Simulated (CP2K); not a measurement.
# Inner-shell spectrum of isocyanoacetylene, part 3 of 3

Aim: the absorption lines of gas-phase isocyanoacetylene (C K and N K edges), atom by atom, and how they depend on functional, basis and the core-level correction.

CP2K 2026.2; core excitations of isocyanoacetylene by linear-response TDDFT with core-valence separation.

So far. Step 7 (Another functional, C K edge): Against PBEh(45%) in aug-cc-pVTZ, the leading lines move by +3.62 eV (C1, to 284.60), +4.16 eV (C3, to 286.67) and +4.07 eV (C4, to 285.32); the strength of C1's goes from 0.1468 to 0.1706. The next line of C1 over the strength cut lies 7.05 eV higher, against 6.56.

**9. Another basis, N K edge**

Level of this step: core excitations by linear-response TDDFT with core-valence separation, all-electron GAPW, PBEh(45%) (CP2K).

Changed: basis from aug-cc-pVTZ to pc-2.

File run.inp:

```
&GLOBAL
  PROJECT mol
  RUN_TYPE ENERGY
  PRINT_LEVEL LOW
  PREFERRED_DIAG_LIBRARY SCALAPACK
&END GLOBAL
&FORCE_EVAL
  &DFT
    BASIS_SET_FILE_NAME EMSL_BASIS_SETS
    POTENTIAL_FILE_NAME POTENTIAL
    AUTO_BASIS RI_XAS MEDIUM
    CHARGE 0
    &MGRID
      CUTOFF 300
      REL_CUTOFF 50
      NGRIDS 5
    &END MGRID
    &QS
      METHOD GAPW
    &END QS
    &POISSON
      PERIODIC NONE
      PSOLVER WAVELET
    &END POISSON
    &SCF
      SCF_GUESS ATOMIC
      EPS_SCF 1.0E-07
      MAX_SCF 60
    &END SCF
    &XC
      &XC_FUNCTIONAL
        &HYB_GGA_XC_PBEH
          _BETA 0.45
        &END HYB_GGA_XC_PBEH
      &END XC_FUNCTIONAL
      &HF
        FRACTION 0.45
        &MEMORY
          MAX_MEMORY 4800
        &END MEMORY
      &END HF
    &END XC
    &XAS_TDP
      &DONOR_STATES
        DEFINE_EXCITED BY_INDEX
        ATOM_LIST 2
        STATE_TYPES 1s
        N_SEARCH 4
        LOCALIZE
      &END DONOR_STATES
      TAMM_DANCOFF T
      N_EXCITED 30
      GRID N 150 200
      &KERNEL
        RI_REGION 3
        &XC_FUNCTIONAL
          &HYB_GGA_XC_PBEH
            _BETA 0.45
          &END HYB_GGA_XC_PBEH
        &END XC_FUNCTIONAL
        &EXACT_EXCHANGE
          FRACTION 0.45
        &END EXACT_EXCHANGE
      &END KERNEL
    &END XAS_TDP
    &LOCALIZE
    &END LOCALIZE
  &END DFT
  &SUBSYS
    &CELL
      ABC 13 13 13
      PERIODIC NONE
    &END CELL
    &TOPOLOGY
      &CENTER_COORDINATES
      &END CENTER_COORDINATES
    &END TOPOLOGY
    &COORD
      C     2.226349   -0.078885   -0.995305
      N     1.136184   -0.040855   -0.507380
      C    -0.057149    0.000628    0.025805
      C    -1.164467    0.041267    0.520857
      H    -2.140917    0.077844    0.956022
    &END COORD
    &KIND C
      BASIS_SET pc-2
      POTENTIAL ALL
    &END KIND
    &KIND N
      BASIS_SET pc-2
      POTENTIAL ALL
    &END KIND
    &KIND H
      BASIS_SET pc-2
      POTENTIAL ALL
    &END KIND
  &END SUBSYS
&END FORCE_EVAL
```

Command:

```bash
$ OMP_NUM_THREADS=2 cp2k.psmp -i run.inp -o run.out
```

Numbers of over 12 decimals in the logs are rounded to 6 here.

What it wrote:

```text
 [... SCF ...]
 Total energy:                                              -169.387715
 [...]
  # Start of calculations for donor state of type 1s for atom   2 of kind N
    The following localized MO(s) have been associated with the donor state(s)
    based on the overlap with the components of a minimal STO basis:
                                             Spin   MO index     overlap(sum)
                                                1          1          0.99895
    The next best overlap for spin 1 is 0.00000 for MO with index    1
    Mulliken population analysis retricted to the associated MO(s) yields:
                                                  Spin  MO index     charge
                                                     1         1      0.999
    Calculations done:
    First singlet XAS excitation energy (eV):                396.726382
  !===========================================================================!
  !     End of TDDFPT driven X-rays absorption spectroscopy calculations      !
  !===========================================================================!
 ENERGY| Total FORCE_EVAL ( QS ) energy [hartree]           -169.387715
```

Wall time 48 s (2 threads of Arm Neoverse V1, shared host); peak memory 1.4 GiB.

Against PBEh(45%) in aug-cc-pVTZ, the leading line moves by -0.04 eV, to 396.73 eV. The next line of N2 over the strength cut lies 4.27 eV higher, against 3.97.

| atom | energy (eV) | states | strength, one atom |
| --- | --- | --- | --- |
| N2 (bonded to 2 C) | 396.73 | 2 | 0.0564 |
|  | 401.00 | 2 | 0.0519 |
|  | 401.43 | 1 | 0.0087 |
|  | 402.55 | 1 | 0.0054 |

**10. Another basis, C K edge**

Changed: basis from aug-cc-pVTZ to 6-311G**.

File run.inp:

```
&GLOBAL
  PROJECT mol
  RUN_TYPE ENERGY
  PRINT_LEVEL LOW
  PREFERRED_DIAG_LIBRARY SCALAPACK
&END GLOBAL
&FORCE_EVAL
  &DFT
    BASIS_SET_FILE_NAME EMSL_BASIS_SETS
    POTENTIAL_FILE_NAME POTENTIAL
    AUTO_BASIS RI_XAS MEDIUM
    CHARGE 0
    &MGRID
      CUTOFF 300
      REL_CUTOFF 50
      NGRIDS 5
    &END MGRID
    &QS
      METHOD GAPW
    &END QS
    &POISSON
      PERIODIC NONE
      PSOLVER WAVELET
    &END POISSON
    &SCF
      SCF_GUESS ATOMIC
      EPS_SCF 1.0E-07
      MAX_SCF 60
    &END SCF
    &XC
      &XC_FUNCTIONAL
        &HYB_GGA_XC_PBEH
          _BETA 0.45
        &END HYB_GGA_XC_PBEH
      &END XC_FUNCTIONAL
      &HF
        FRACTION 0.45
        &MEMORY
          MAX_MEMORY 4800
        &END MEMORY
      &END HF
    &END XC
    &XAS_TDP
      &DONOR_STATES
        DEFINE_EXCITED BY_INDEX
        ATOM_LIST 1 3 4
        STATE_TYPES 1s 1s 1s
        N_SEARCH 4
        LOCALIZE
      &END DONOR_STATES
      TAMM_DANCOFF T
      N_EXCITED 30
      GRID C 150 200
      &KERNEL
        RI_REGION 3
        &XC_FUNCTIONAL
          &HYB_GGA_XC_PBEH
            _BETA 0.45
          &END HYB_GGA_XC_PBEH
        &END XC_FUNCTIONAL
        &EXACT_EXCHANGE
          FRACTION 0.45
        &END EXACT_EXCHANGE
      &END KERNEL
    &END XAS_TDP
    &LOCALIZE
    &END LOCALIZE
  &END DFT
  &SUBSYS
    &CELL
      ABC 13 13 13
      PERIODIC NONE
    &END CELL
    &TOPOLOGY
      &CENTER_COORDINATES
      &END CENTER_COORDINATES
    &END TOPOLOGY
    &COORD
      C     2.226349   -0.078885   -0.995305
      N     1.136184   -0.040855   -0.507380
      C    -0.057149    0.000628    0.025805
      C    -1.164467    0.041267    0.520857
      H    -2.140917    0.077844    0.956022
    &END COORD
    &KIND C
      BASIS_SET 6-311G**
      POTENTIAL ALL
    &END KIND
    &KIND N
      BASIS_SET 6-311G**
      POTENTIAL ALL
    &END KIND
    &KIND H
      BASIS_SET 6-311G**
      POTENTIAL ALL
    &END KIND
  &END SUBSYS
&END FORCE_EVAL
```

What it wrote:

```text
 [... SCF ...]
 Total energy:                                              -169.363883
 [...]
  # Start of calculations for donor state of type 1s for atom   3 of kind C
    The following localized MO(s) have been associated with the donor state(s)
    based on the overlap with the components of a minimal STO basis:
                                             Spin   MO index     overlap(sum)
                                                1          3          1.00065
[...]
Mulliken population analysis retricted to the associated MO(s) yields:
                                                  Spin  MO index     charge
                                                     1         2      1.002
    Calculations done:
    First singlet XAS excitation energy (eV):                281.087747
  !===========================================================================!
  !     End of TDDFPT driven X-rays absorption spectroscopy calculations      !
  !===========================================================================!
 ENERGY| Total FORCE_EVAL ( QS ) energy [hartree]           -169.363883
```

It took 42 s on 2 threads; peak memory 1.2 GiB.

Against PBEh(45%) in aug-cc-pVTZ, the leading lines move by +0.11 eV (C1, to 281.09), +0.18 eV (C3, to 282.69) and +0.17 eV (C4, to 281.42). The next line of C1 over the strength cut lies 7.72 eV higher, against 6.56.

| atom | energy (eV) | states | strength, one atom |
| --- | --- | --- | --- |
| C1 (bonded to N) | 281.09 | 2 | 0.1469 |
|  | 288.81 | 2 | 0.0051 |
|  | 288.98 | 1 | 0.0040 |
|  | 290.51 | 1 | 0.0096 |
| C3 (bonded to C and N) | 282.69 | 2 | 0.0764 |
|  | 287.05 | 2 | 0.0550 |
|  | 287.18 | 1 | 0.0038 |
|  | 288.60 | 1 | 0.0192 |
| C4 (bonded to C and H) | 281.42 | 2 | 0.0958 |
|  | 285.18 | 1 | 0.0115 |
|  | 287.39 | 2 | 0.0098 |
|  | 288.27 | 1 | 0.0239 |

**11. The C K edge level by level**

| level | exact exchange (%) | C1 (eV) | C3 (eV) | C4 (eV) |
| --- | --- | --- | --- | --- |
| PBEh(45%) | 45 | 280.98 | 282.51 | 281.25 |
| PBEh(60%) | 60 | 284.60 | 286.67 | 285.32 |
| PBEh(45%) + GW2X | 45 | 286.36 | 286.76 | 285.24 |

Leading lines.

**12. The N K edge level by level**

| level | exact exchange (%) | N2 (eV) |
| --- | --- | --- |
| PBEh(45%) | 45 | 396.77 |
| PBEh(45%) + GW2X | 45 | 400.29 |

Leading lines.

**13. What came out**

* C 1s ionisation energy, PBEh(45%) + GW2X: C1 293.60, C3 292.32 and C4 291.01 eV
* N 1s ionisation energy, PBEh(45%) + GW2X: N2 406.11 eV
* C K edge, leading lines, PBEh(45%) + GW2X: C1 286.36 eV, C3 286.76 eV and C4 285.24 eV
* N K edge, leading lines, PBEh(45%) + GW2X: N2 400.29 eV

In words: At the C K edge the leading line of C1 moves from 281.0 eV (PBEh(45%)) to 284.6 eV (PBEh(60%)); with GW2X it lies at 286.4 eV (PBEh(45%)). At PBEh(45%) + GW2X the leading lines run from C4 (bonded to C and H) to C3 (bonded to C and N) over 1.52 eV. Not shown: PBE at the N K edge, which gave a spurious low root or one that runs against the share of exact exchange. Lines are vertical, at one geometry, with no vibrational structure. GW2X ionisation energies and lines can be off by 1 to 2 eV either way, and a good line position may hide errors that cancel. These values hold no scalar relativity, about 0.1 eV for C 1s. Rydberg lines, and the discretised continuum above threshold, depend on the basis and the box.

[Banner, clock and machine lines of the logs are left out without a mark of their own.]

[Logs are printed without paths, hosts, clocks, repeated set-up lines and the standing remarks that a program may print on its own settings, such as how far it seeks lower states.]

[Hosts, paths, dates, database ids (printed as entryN), source tags and the programs' standing remarks are cut or masked in the printed files.]
